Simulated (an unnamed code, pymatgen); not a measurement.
## What does Ni₃SnAs look like in a diffractometer?

```cif
data_sample
_cell_length_a 4.33639
_cell_length_b 4.33639
_cell_length_c 4.33639
_cell_angle_alpha 90.0000
_cell_angle_beta 90.0000
_cell_angle_gamma 90.0000
_space_group_name_H-M_alt 'Pm-3m'
_space_group_IT_number 221
loop_
_space_group_symop_operation_xyz
  'x,y,z'
  '-x,-y,-z'
  '-y,x,z'
  'y,-x,-z'
  '-x,-y,z'
  'x,y,-z'
  'y,-x,z'
  '-y,x,-z'
  'x,-y,-z'
  '-x,y,z'
  '-y,-x,-z'
  'y,x,z'
  '-x,y,-z'
  'x,-y,z'
  'y,x,-z'
  '-y,-x,z'
  'z,x,y'
  '-z,-x,-y'
  'z,-y,x'
  '-z,y,-x'
  'z,-x,-y'
  '-z,x,y'
  'z,y,-x'
  '-z,-y,x'
  '-z,x,-y'
  'z,-x,y'
  '-z,-y,-x'
  'z,y,x'
  '-z,-x,y'
  'z,x,-y'
  '-z,y,x'
  'z,-y,-x'
  'y,z,x'
  '-y,-z,-x'
  'x,z,-y'
  '-x,-z,y'
  '-y,z,-x'
  'y,-z,x'
  '-x,z,y'
  'x,-z,-y'
  '-y,-z,x'
  'y,z,-x'
  '-x,-z,-y'
  'x,z,y'
  'y,-z,-x'
  '-y,z,x'
  'x,-z,y'
  '-x,z,-y'
loop_
_atom_site_label
_atom_site_type_symbol
_atom_site_fract_x
_atom_site_fract_y
_atom_site_fract_z
_atom_site_occupancy
  Sn1 Sn 0.000000 0.000000 0.000000 1
  As1 As 0.500000 0.500000 0.500000 1
  Ni1 Ni 0.500000 0.500000 0.000000 1
```

A made-up structure: cell and coordinates come from a PBEsol relaxation of a made-up starting structure.

Give the powder pattern for Ag Kα (mean) X-rays, λ = 0.560885 Å, 2θ from 1° to 40° (all lines; isotropic B of 1.14 Å² (Sn), 1.35 Å² (As) and 1.22 Å² (Ni)).

```
2θ (°)   d (Å)      I       hkl
 7.416  4.3364    2.5       100
10.495  3.0663   58.8       110
12.863  2.5036   75.1       111
14.863  2.1682  100.0       200
16.629  1.9393    0.9       210
18.230  1.7703   24.1       211
21.080  1.5331   62.9       220
22.374  1.4455    0.3  221, 300
23.602  1.3713   10.0       310
24.771  1.3075   24.6       311
25.892  1.2518   19.0       222
26.968  1.2027    0.1       320
28.007  1.1589   10.5       321
29.984  1.0841    7.5       400
30.930  1.0517    0.1  410, 322
31.850  1.0221    4.5  411, 330
32.747  0.9948    7.1       331
33.623  0.9696   17.3       420
34.479  0.9463    0.0       421
35.316  0.9245    1.9       332
36.942  0.8852   10.5       422
37.732  0.8673    0.0  430, 500
38.509  0.8504    3.6  431, 510
39.272  0.8345    3.6  511, 333
```

The strongest lines are 200 at 14.86°, 111 at 12.86° and 220 at 21.08°. Calculated with pymatgen: kinematic powder X-ray diffraction, neutral independent atoms without anomalous dispersion, Lorentz-polarisation factor of an unpolarised beam without monochromator. The library's third form-factor coefficient of Sn was corrected from 2.118 to 2.78.

Intensity goes as |F|² × multiplicity × Lorentz-polarisation factor, with F = Σ f exp(−B s²) × Σ exp 2πi(hx + ky + lz) over the elements, s = sin θ/λ (f in electrons):

| hkl | s (Å⁻¹) | Sn: f·T × phase sum | As: f·T × phase sum | Ni: f·T × phase sum | abs F | m | LP | I |
| --- | --- | --- | --- | --- | --- | --- | --- | --- |
| 200 | 0.231 | 36.28 × (1.00) | 23.35 × (1.00) | 19.74 × (3.00) | 118.9 | 6 | 116.6 | 100.0 |
| 100 | 0.115 | 44.75 × (1.00) | 29.28 × (-1.00) | 24.85 × (-1.00) | 9.4 | 6 | 475.2 | 2.5 |
| 311 | 0.382 | 26.10 × (1.00) | 16.59 × (-1.00) | 13.48 × (3.00) | 49.9 | 24 | 40.6 | 24.6 |

For 200, |F| is 100 % of what all atoms in phase would give; for 100 it is 6 %.

Run times and hardware (Ni3SnAs), all on 4 threads of Arm Neoverse V2, shared host:

| program | run | level | atoms | k-mesh | cutoff | wall time |
| --- | --- | --- | --- | --- | --- | --- |
| pymatgen | X-ray powder pattern | – | – | – | – | 1.2 s |
| unnamed code | cell relaxation | PBEsol, spin-polarised | 5 | 6×6×6 | 420 eV | 14 s |

[Logs are printed without paths, hosts, clocks, repeated set-up lines and the standing remarks that a program may print on its own settings, such as how far it seeks lower states.]

[A formula made up here can match a known compound.]
